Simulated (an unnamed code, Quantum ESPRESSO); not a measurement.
# V(110), 5 layers: vacuum level and surface dipole, part 2 of 5

Wanted: work functions and the surface dipole of V(110), 5 layers at several levels, with their cost.

Quantum ESPRESSO 7.5; plane-wave DFT, PBE, GBRV ultrasoft pseudopotentials; cross-check by the unnamed code with PAW datasets.

So far. Step 2 (Relaxation with pw.x): The relaxation lowers the energy by 25 meV an atom. On the free atoms the largest force ends at 0.000 eV/Å.

### Step 3. Self-consistent run

The work function is the vacuum level less the Fermi level, so the run needs a vacuum wide enough for a flat potential.

Contents of scf.in:

```
&control
  prefix = 'scf'
  outdir = './out'
  pseudo_dir = './pseudo'
  calculation = 'scf'
  tprnfor = .true.
/
&system
  ibrav = 0
  nat = 5
  ntyp = 1
  ecutwfc = 40
  ecutrho = 200
  occupations = 'smearing'
  smearing = 'mv'
  degauss = 0.02
/
&electrons
  conv_thr = 1e-07
  mixing_beta = 0.4
  electron_maxstep = 120
  mixing_mode = 'local-TF'
/
ATOMIC_SPECIES
  V   50.9415  v_pbe_v1.4.uspp.F.UPF
CELL_PARAMETERS angstrom
  2.13546247918337 -1.51000000000000 0.00000000000000
  2.13546247918337 1.51000000000000 0.00000000000000
  0.00000000000000 0.00000000000000 24.54184991673349
ATOMIC_POSITIONS crystal
  V   0.000000000000 0.000000000000 0.334590745500
  V   0.500000000000 0.500000000000 0.414686795400
  V   0.000000000000 0.000000000000 0.500000000000
  V   0.500000000000 0.500000000000 0.585313204600
  V   0.000000000000 0.000000000000 0.665409254500
K_POINTS automatic
  12 12 1 0 0 0
```

The run is started by

```bash
> OMP_NUM_THREADS=1 mpirun -n 4 pw.x -nk 4 -in scf.in > scf.out
```

The program printed:

```text
[banner, memory and clock lines left out]
Program PWSCF v.7.5 starts
[citation notice left out]

[...]
Message from routine setup:
[...]
bravais-lattice index     =            0
     lattice parameter (alat)  =       4.9424  a.u.
     unit-cell volume          =    1068.0775 (a.u.)^3
     number of atoms/cell      =            5
     number of atomic types    =            1
     number of electrons       =        65.00
     number of Kohn-Sham states=           40
     kinetic-energy cutoff     =      40.0000  Ry
     charge density cutoff     =     200.0000  Ry
     scf convergence threshold =      1.0E-07
     mixing beta               =       0.4000
     number of iterations used =            8  local-TF  mixing
     Exchange-correlation=  SLA  PW   PBX  PBC
                           (   1   4   3   4   0   0   0)

[...]
PseudoPot. # 1 for V  read from file:
     ./pseudo/v_pbe_v1.4.uspp.F.UPF
     Pseudo is Ultrasoft + core correction, Zval = 13.0
     Generated by new atomic code, or converted to UPF format
     Using radial grid of  853 points,  6 beta functions with:
                l(1) =   0
                l(2) =   0
                l(3) =   1
                l(4) =   1
                l(5) =   2
                l(6) =   2
     Q(r) pseudized with  8 coefficients,  rinner =    1.100   1.100   1.100
                                                       1.100   1.100

     atomic species   valence    mass     pseudopotential
     V                13.00    50.94150     V ( 1.00)

      8 Sym. Ops., with inversion, found

[...]
number of k points=    43  Marzari-Vanderbilt smearing, width (Ry)=  0.0200
[...]
Dense  grid:    50951 G-vectors     FFT dimensions: (  24,  24, 216)

     Smooth grid:    36277 G-vectors     FFT dimensions: (  20,  20, 192)

     Check: negative core charge=   -0.000004

     Initial potential from superposition of free atoms

     starting charge      64.9939, renormalised to      65.0000

     negative rho (up, down):  6.210E-03 0.000E+00
     Starting wfcs are   50 randomized atomic wfcs

     Self-consistent Calculation

     iteration #  1     ecut=    40.00 Ry     beta= 0.40
     Davidson diagonalization with overlap
     ethr =  1.00E-02,  avg # of iterations =  2.7

     negative rho (up, down):  6.870E-03 0.000E+00

     total energy              =    -725.19367485 Ry
     estimated scf accuracy    <       8.66707361 Ry

     iteration #  2     ecut=    40.00 Ry     beta= 0.40
[...]
negative rho (up, down):  7.643E-03 0.000E+00

[...]
total energy              =    -725.26564802 Ry
     estimated scf accuracy    <       0.73321517 Ry

     iteration #  3     ecut=    40.00 Ry     beta= 0.40
[...]
negative rho (up, down):  9.762E-03 0.000E+00

[...]
total energy              =    -725.14393018 Ry
     estimated scf accuracy    <       1.16553934 Ry

     iteration #  4     ecut=    40.00 Ry     beta= 0.40
[...]
negative rho (up, down):  9.155E-03 0.000E+00

[...]
total energy              =    -725.23767794 Ry
     estimated scf accuracy    <       0.42789665 Ry

     iteration #  5     ecut=    40.00 Ry     beta= 0.40
[...]
negative rho (up, down):  7.438E-03 0.000E+00

[...]
total energy              =    -725.23059584 Ry
     estimated scf accuracy    <       0.05566418 Ry

     iteration #  6     ecut=    40.00 Ry     beta= 0.40
[...]
negative rho (up, down):  7.765E-03 0.000E+00

[...]
total energy              =    -725.24572968 Ry
     estimated scf accuracy    <       0.73794190 Ry

[...]
iteration # 16     ecut=    40.00 Ry     beta= 0.40
[...]
negative rho (up, down):  9.103E-03 0.000E+00

[...]
total energy              =    -725.22862308 Ry
     estimated scf accuracy    <       0.00001632 Ry

     iteration # 17     ecut=    40.00 Ry     beta= 0.40
[...]
c_bands:  1 eigenvalues not converged
[...]
negative rho (up, down):  8.762E-03 0.000E+00

[...]
total energy              =    -725.22862605 Ry
     estimated scf accuracy    <       0.00000186 Ry

     iteration # 18     ecut=    40.00 Ry     beta= 0.40
[...]
negative rho (up, down):  8.737E-03 0.000E+00

[...]
total energy              =    -725.22862689 Ry
     estimated scf accuracy    <       0.00000037 Ry

     iteration # 19     ecut=    40.00 Ry     beta= 0.40
[...]
negative rho (up, down):  8.740E-03 0.000E+00

[...]
End of self-consistent calculation

          k = 0.0000 0.0000 0.0000 (  4497 PWs)   bands (ev):

   -59.3160 -59.3118 -59.1728 -59.0762 -59.0279 -33.4811 -33.3922 -33.0972
   -32.9077 -32.8957 -32.7487 -32.7358 -32.7059 -32.7059 -32.5936 -32.5766
   -32.5764 -32.5642 -32.5416 -32.5295  -1.8140  -1.0241   0.1382   0.9589
     1.2388   3.2993   3.4701   4.0299   4.1521   4.2036   4.5776   4.8122
     4.8634   4.8937   4.9128   5.2927   5.4787   6.1734   6.4263   6.4682

          k = 0.0510 0.0722 0.0000 (  4503 PWs)   bands (ev):

   -59.3077 -59.3039 -59.1657 -59.0719 -59.0251 -33.4647 -33.3857 -33.1152
   -32.9408 -32.9058 -32.7988 -32.7290 -32.7267 -32.7010 -32.6286 -32.6011
   -32.5914 -32.5662 -32.5520 -32.5386  -1.6108  -0.8298   0.3229   1.1410
     1.4078   3.3205   3.4782   4.0248   4.0805   4.1481   4.5628   4.6700
     4.7645   4.9754   4.9786   5.2004   5.4942   5.7000   6.3770   6.3811

[...]
the Fermi energy is     4.5189 ev

!    total energy              =    -725.22862690 Ry
     estimated scf accuracy    <       0.00000007 Ry
     smearing contrib. (-TS)   =       0.00286818 Ry
     internal energy E=F+TS    =    -725.23149508 Ry

     The total energy is F=E-TS. E is the sum of the following terms:
     one-electron contribution =   -6414.66360852 Ry
     hartree contribution      =    3209.19452160 Ry
     xc contribution           =     -98.11716849 Ry
     ewald contribution        =    2578.35476034 Ry

     convergence has been achieved in  19 iterations

     negative rho (up, down):  8.740E-03 0.000E+00

     Forces acting on atoms (cartesian axes, Ry/au):

     atom    1 type  1   force =     0.00000000    0.00000000    0.00000654
     atom    2 type  1   force =     0.00000000    0.00000000   -0.00003706
     atom    3 type  1   force =     0.00000000    0.00000000    0.00000000
     atom    4 type  1   force =     0.00000000    0.00000000    0.00003706
     atom    5 type  1   force =     0.00000000    0.00000000   -0.00000654

     Total force =     0.000053     Total SCF correction =     0.000793
     SCF correction compared to forces is large: reduce conv_thr to get better values

[...]
```

The run needed 19 iterations to bring the estimated error under 1e-07 Ry.

### Step 4. Potential by pp.x

The vacuum level is read from the electrostatic potential (plot_num = 11), averaged over planes.

Contents of pot.in:

```
&inputpp
  prefix = 'scf'
  outdir = './out'
  filplot = 'pot.dat'
  plot_num = 11
/
```

The run is started by

```bash
> OMP_NUM_THREADS=1 mpirun -n 4 pp.x -in pot.in > pot.out
```

The program printed:

```text
[banner, memory and clock lines left out]
Program POST-PROC v.7.5 starts

          URL

     ./out/scf.save/

     IMPORTANT: XC functional enforced from input :
     Exchange-correlation= PBE
                           (   1   4   3   4   0   0   0)
     Any further DFT definition will be discarded
     Please, verify this is what you really want

     Check: negative core charge=   -0.000004

     negative rho (up, down):  8.740E-03 0.000E+00

     Calling punch_plot, plot_num =  11
     Writing data to file  pot.dat
     Message from routine chdens:
     namelist plot not found or invalid, exiting
```

Read from the output:

```
work function of the upper face                                       : 4.736 eV
slope of the potential above                                          : 5.75e-4 eV/Å
upper vacuum line continued to the top atoms, over the Fermi level    : 4.733 eV
work function of the lower face                                       : 4.736 eV
slope of the potential below                                          : -4.00e-4 eV/Å
lower vacuum line continued to the bottom atoms, over the Fermi level : 4.734 eV
```

The potential energy, planar mean oscillates, so the rows of the table below give means over windows of 2.05 Å about each position, cut where the curve ends. Its maxima inside the range that stand out by 2 % of the span (Å: eV): 9.2: -2.50, 11.2: -1.38, 13.3: -1.38, 15.3: -2.50. Its minima: 8.2: -20.9, 10.2: -20.5, 12.3: -20.6, 14.3: -20.5, 16.4: -20.9.

Electrostatic potential energy of an electron; zero at the Fermi level. Table of potential energy, planar mean by z; means over each step:

```tsv
z (Å)	potential energy, planar mean (eV)
1.02	4.74
3.07	4.74
5.12	4.63
7.17	-3.80
9.22	-11.5
11.28	-10.0
13.32	-10.0
15.37	-11.5
17.42	-3.10
19.47	4.64
21.52	4.74
23.57	4.74
```

Electrostatic potential energy in the ca plane at fractional y = 0.000, with atoms of V within 0.2 Å of it. With pseudopotentials it is smooth inside the atoms' cores, unlike the true potential.

Ten even steps from '0' (-76 eV) to '9' (5 eV), each cell a mean:
```
99999851026999999620168999997200589999999999
99999974358999999853479999998534789999999999
99999988889999999988899999999888899999999999
99999999899999999999999999999988999999999999
99999998889999999988899999999888999999999999
99999986578999999865689999998756899999999999
99999862026999999720268999997301589999999999
99999850016899998610058999996100489999999999
```
Columns run along c (16.0 Å, from fractional 0.22 to 0.87 of the cell; values clipped at the 3rd and 97th percentile), rows up along a (2.6 Å). Atoms in or near the plane, at fractional coordinates: V at (0.33, 0.00), V at (0.50, 0.00), V at (0.67, 0.00).

The vacuum is flat to 0.6 meV/Å, so its level is well defined. Inside the slab the curve depends on the local part of the pseudopotentials; only the vacuum level has a meaning of its own.

### Step 5. Macroscopic average

average.x takes the planar mean and smooths it over a window of one repeat.

Contents of avg.in:

```
1
pot.dat
1.0
460
3
4.0354392351
```

The run is started by

```bash
> OMP_NUM_THREADS=1 average.x < avg.in > avg.out
```

The program printed:

```text
[banner, memory and clock lines left out]
Program AVERAGE v.7.5 starts

          URL

     Reading header from file  pot.dat
     Reading data from file  pot.dat
     Output written to file avg.dat

[...]
```

Numbers from this step:

| Quantity | Value |
| --- | --- |
| average.x's running mean inside the slab, on the run's own zero | -5.723 eV |
| mean potential by an exact Fourier window inside the slab, on the run's own zero | -5.714 eV |

Electrostatic potential energy of an electron; zero at the Fermi level; window 2.1355 Å. Potential energy against z:

```tsv
z (Å)	planar mean (eV)	running mean (eV)
0.0	4.74	4.74
0.5	4.74	4.74
1.0	4.74	4.74
1.5	4.74	4.74
2.0	4.74	4.74
2.5	4.74	4.74
3.0	4.74	4.74
3.5	4.74	4.73
4.0	4.73	4.73
4.5	4.73	4.71
5.0	4.70	4.65
5.5	4.63	4.47
6.0	4.39	3.94
6.5	3.64	2.35
7.0	1.47	-1.94
7.5	-5.09	-7.41
8.0	-18.6	-9.99
8.5	-16.6	-10.8
9.0	-3.82	-11.8
9.5	-5.77	-11.5
10.0	-18.9	-10.4
10.5	-15.5	-10.2
11.0	-2.75	-10.4
11.5	-3.55	-10.3
12.0	-16.8	-10.1
12.5	-17.8	-10.1
13.0	-4.32	-10.3
13.5	-2.24	-10.4
14.0	-14.3	-10.2
14.5	-19.5	-10.4
15.0	-6.74	-11.4
15.5	-3.30	-11.8
16.0	-15.5	-10.9
16.5	-19.4	-10.1
17.0	-6.11	-7.76
17.5	1.17	-2.41
18.0	3.53	2.11
18.5	4.35	3.86
19.0	4.61	4.45
19.5	4.70	4.65
20.0	4.72	4.71
20.5	4.73	4.73
21.0	4.74	4.73
21.5	4.74	4.74
22.0	4.74	4.74
22.5	4.74	4.74
23.0	4.74	4.74
23.5	4.74	4.74
24.0	4.74	4.74
```

Where the running mean is not flat inside, average.x's window, rounded to the grid, doesn't match the spacings there.

### Step 6. Valence density

plot_num = 0 writes the valence density.

Contents of rho.in:

```
&inputpp
  prefix = 'scf'
  outdir = './out'
  filplot = 'rho.dat'
  plot_num = 0
/
```

The run is started by

```bash
> OMP_NUM_THREADS=1 mpirun -n 4 pp.x -in rho.in > rho.out
```

The program printed:

```text
[banner, memory and clock lines left out]
Program POST-PROC v.7.5 starts

          URL

     ./out/scf.save/

     IMPORTANT: XC functional enforced from input :
     Exchange-correlation= PBE
                           (   1   4   3   4   0   0   0)
     Any further DFT definition will be discarded
     Please, verify this is what you really want

     Check: negative core charge=   -0.000004

     negative rho (up, down):  8.740E-03 0.000E+00

     Calling punch_plot, plot_num =   0
     Writing data to file  rho.dat
     Message from routine chdens:
     namelist plot not found or invalid, exiting
```

This step gave:

```
electrons by integration : 65.00 e
```

Mean over planes. Table of valence density, planar mean by z:

```tsv
z (Å)	valence density, planar mean (e/Å³)
4.0	9.9e-5
4.5	3.2e-4
5.0	0.00104
5.5	0.00331
6.0	0.0102
6.5	0.0293
7.0	0.0794
7.5	0.318
8.0	1.77
8.5	1.59
9.0	0.379
9.5	0.480
10.0	1.85
10.5	1.46
11.0	0.328
11.5	0.359
12.0	1.62
12.5	1.76
13.0	0.395
13.5	0.309
14.0	1.31
14.5	1.87
15.0	0.528
15.5	0.360
16.0	1.45
16.5	1.84
17.0	0.388
17.5	0.0860
18.0	0.0319
18.5	0.0111
19.0	0.00363
19.5	0.00115
20.0	3.6e-4
20.5	1.1e-4
```

Valence density in the ca plane at fractional y = 0.000, with atoms of V within 0.2 Å of it. It is the smooth field of the valence electrons, not physical close to the nuclei.

Ten steps, logarithmic in the rise over the least value, from '0' (-0.01 × 1e0 e/Å³) to '9' (9.98 × 1e0 e/Å³), each cell a mean:
```
00000269995322223599963222235899621000000000
00001147864322222468743222233687421000000000
00001123433222222234332222223343211000000000
00001122332223322223322233222332211000000000
00001123333223222233322223223333211000000000
00001135653322222356532222233465321000000000
00001259985322223589953222234899621000000000
00000279896322223598963222235999731000000000
```
Columns run along c (16.0 Å, from fractional 0.22 to 0.87 of the cell), rows up along a (2.6 Å). Atoms in or near the plane, at fractional coordinates: V at (0.33, 0.00), V at (0.50, 0.00), V at (0.67, 0.00).

The density integrates to 65.000 electrons, as the 65 of the input ask.

### Step 7. Projected density of states

projwfc.x splits the states by atom and orbital; the spilling says how much the atomic basis misses.

Contents of pdos.in:

```
&projwfc
  prefix = 'scf'
  outdir = './out'
  filpdos = 'pdos'
  Emin = -3.481
  Emax = 8.519
  DeltaE = 0.1
  ngauss = 0
  degauss = 0.01
/
```

The run is started by

```bash
> OMP_NUM_THREADS=1 mpirun -n 4 projwfc.x -in pdos.in > pdos.out
```

The program printed:

```text
[banner, memory and clock lines left out]
Program PROJWFC v.7.5 starts

          URL

     ./out/scf.save/

     IMPORTANT: XC functional enforced from input :
     Exchange-correlation= PBE
                           (   1   4   3   4   0   0   0)
     Any further DFT definition will be discarded
     Please, verify this is what you really want

     Check: negative core charge=   -0.000004

     negative rho (up, down):  8.740E-03 0.000E+00

     Gaussian broadening (read from input): ngauss,degauss=   0    0.010000

     Calling projwave ....
     one sub-group per band group will be used

     linear algebra parallelized on   4 procs

  Problem Sizes
  natomwfc =           50
  nx       =           25
  nbnd     =           40
  nkstot   =           43
  npwx     =         1209
  nkb      =           90

     Atomic states used for projection
     (read from pseudopotential files):

     state #   1: atom   1 (V  ), wfc  1 (l=0 m= 1)
     state #   2: atom   1 (V  ), wfc  2 (l=1 m= 1)
     state #   3: atom   1 (V  ), wfc  2 (l=1 m= 2)
     state #   4: atom   1 (V  ), wfc  2 (l=1 m= 3)
     state #   5: atom   1 (V  ), wfc  3 (l=0 m= 1)
     state #   6: atom   1 (V  ), wfc  4 (l=2 m= 1)
     state #   7: atom   1 (V  ), wfc  4 (l=2 m= 2)
     state #   8: atom   1 (V  ), wfc  4 (l=2 m= 3)
     state #   9: atom   1 (V  ), wfc  4 (l=2 m= 4)
     state #  10: atom   1 (V  ), wfc  4 (l=2 m= 5)
     state #  11: atom   2 (V  ), wfc  1 (l=0 m= 1)
     state #  12: atom   2 (V  ), wfc  2 (l=1 m= 1)
     state #  13: atom   2 (V  ), wfc  2 (l=1 m= 2)
     state #  14: atom   2 (V  ), wfc  2 (l=1 m= 3)
     state #  15: atom   2 (V  ), wfc  3 (l=0 m= 1)
     state #  16: atom   2 (V  ), wfc  4 (l=2 m= 1)
     state #  17: atom   2 (V  ), wfc  4 (l=2 m= 2)
     state #  18: atom   2 (V  ), wfc  4 (l=2 m= 3)
     state #  19: atom   2 (V  ), wfc  4 (l=2 m= 4)
     state #  20: atom   2 (V  ), wfc  4 (l=2 m= 5)
     state #  21: atom   3 (V  ), wfc  1 (l=0 m= 1)
     state #  22: atom   3 (V  ), wfc  2 (l=1 m= 1)
     state #  23: atom   3 (V  ), wfc  2 (l=1 m= 2)
     state #  24: atom   3 (V  ), wfc  2 (l=1 m= 3)
     state #  25: atom   3 (V  ), wfc  3 (l=0 m= 1)
     state #  26: atom   3 (V  ), wfc  4 (l=2 m= 1)
     state #  27: atom   3 (V  ), wfc  4 (l=2 m= 2)
     state #  28: atom   3 (V  ), wfc  4 (l=2 m= 3)
     state #  29: atom   3 (V  ), wfc  4 (l=2 m= 4)
     state #  30: atom   3 (V  ), wfc  4 (l=2 m= 5)
     state #  31: atom   4 (V  ), wfc  1 (l=0 m= 1)
     state #  32: atom   4 (V  ), wfc  2 (l=1 m= 1)
     state #  33: atom   4 (V  ), wfc  2 (l=1 m= 2)
     state #  34: atom   4 (V  ), wfc  2 (l=1 m= 3)
     state #  35: atom   4 (V  ), wfc  3 (l=0 m= 1)
     state #  36: atom   4 (V  ), wfc  4 (l=2 m= 1)
     state #  37: atom   4 (V  ), wfc  4 (l=2 m= 2)
     state #  38: atom   4 (V  ), wfc  4 (l=2 m= 3)
     state #  39: atom   4 (V  ), wfc  4 (l=2 m= 4)
     state #  40: atom   4 (V  ), wfc  4 (l=2 m= 5)
     state #  41: atom   5 (V  ), wfc  1 (l=0 m= 1)
     state #  42: atom   5 (V  ), wfc  2 (l=1 m= 1)
     state #  43: atom   5 (V  ), wfc  2 (l=1 m= 2)
     state #  44: atom   5 (V  ), wfc  2 (l=1 m= 3)
     state #  45: atom   5 (V  ), wfc  3 (l=0 m= 1)
     state #  46: atom   5 (V  ), wfc  4 (l=2 m= 1)
     state #  47: atom   5 (V  ), wfc  4 (l=2 m= 2)
     state #  48: atom   5 (V  ), wfc  4 (l=2 m= 3)
     state #  49: atom   5 (V  ), wfc  4 (l=2 m= 4)
     state #  50: atom   5 (V  ), wfc  4 (l=2 m= 5)

[... projections of each state ...]
Lowdin Charges:

     Atom #   1: total charge =  12.9027, s =  2.8554,
     Atom #   1: total charge =  12.9027, p =  5.9893, pz=  1.9967, px=  1.9957, py=  1.9970,
     Atom #   1: total charge =  12.9027, d =  4.0580, dz2=  0.7773, dxz=  0.7367, dyz=  0.8792, dx2-y2=  0.7952, dxy=  0.8696,
     Atom #   2: total charge =  12.8690, s =  2.8184,
     Atom #   2: total charge =  12.8690, p =  5.9912, pz=  1.9965, px=  1.9977, py=  1.9969,
     Atom #   2: total charge =  12.8690, d =  4.0595, dz2=  0.8068, dxz=  0.7287, dyz=  0.9419, dx2-y2=  0.7545, dxy=  0.8276,
     Atom #   3: total charge =  12.8477, s =  2.8182,
     Atom #   3: total charge =  12.8477, p =  5.9922, pz=  1.9971, px=  1.9977, py=  1.9974,
     Atom #   3: total charge =  12.8477, d =  4.0373, dz2=  0.8201, dxz=  0.7346, dyz=  0.8507, dx2-y2=  0.7782, dxy=  0.8537,
     Atom #   4: total charge =  12.8690, s =  2.8184,
     Atom #   4: total charge =  12.8690, p =  5.9912, pz=  1.9965, px=  1.9977, py=  1.9969,
     Atom #   4: total charge =  12.8690, d =  4.0595, dz2=  0.8068, dxz=  0.7287, dyz=  0.9419, dx2-y2=  0.7545, dxy=  0.8276,
     Atom #   5: total charge =  12.9027, s =  2.8554,
     Atom #   5: total charge =  12.9027, p =  5.9893, pz=  1.9967, px=  1.9957, py=  1.9970,
     Atom #   5: total charge =  12.9027, d =  4.0580, dz2=  0.7773, dxz=  0.7367, dyz=  0.8792, dx2-y2=  0.7952, dxy=  0.8696,
     Spilling Parameter:   0.0094
```

Numbers from this step:

| Property | Result |
| --- | --- |
| spilling of the projection | 0.0094 |

Projected DOS an atom over height of the atomic layer and energy from the Fermi level. Columns are the atomic layers from the bottom up.

Values in states/eV, 22 rows by 5 columns, each cell a mean:
```
1.16 0.61 0.70 0.61 1.16
1.11 0.57 0.66 0.57 1.11
1.77 1.00 1.24 1.00 1.77
2.26 1.53 1.89 1.53 2.26
2.22 1.56 1.81 1.56 2.22
1.77 2.05 1.97 2.05 1.77
1.00 0.95 1.10 0.95 1.00
0.89 0.87 0.82 0.87 0.89
1.31 1.66 1.14 1.66 1.31
0.80 1.18 1.02 1.18 0.80
0.45 0.64 0.67 0.64 0.45
0.25 0.29 0.30 0.29 0.25
0.19 0.19 0.21 0.19 0.19
0.10 0.13 0.12 0.13 0.10
0.10 0.16 0.11 0.16 0.10
0.07 0.11 0.07 0.11 0.07
0.03 0.07 0.08 0.07 0.03
0.02 0.05 0.07 0.05 0.02
0.00 0.00 0.00 0.00 0.00
0.00 0.00 0.00 0.00 0.00
0.00 0.00 0.00 0.00 0.00
0.00 0.00 0.00 0.00 0.00
```
Columns: height of the atomic layer (Å) from 8.21 to 16.3; rows upwards: energy from the Fermi level (eV) from -8.00 to 1.20.

The atomic orbitals miss 0.9 % of the occupied states; for empty states the projections can miss much more.

(Continued in part 3 of 5.)

[Logs are printed without paths, hosts, clocks, repeated set-up lines and the standing remarks that a program may print on its own settings, such as how far it seeks lower states.]

[Hosts, paths, dates, database ids (printed as entryN), source tags and the programs' standing remarks are cut or masked in the printed files.]

[Maps of the electrostatic potential energy from the unnamed code leave out the sawtooth potential of an applied field or a dipole correction, so their vacuum need not be flat; planar profiles and work functions include it.]
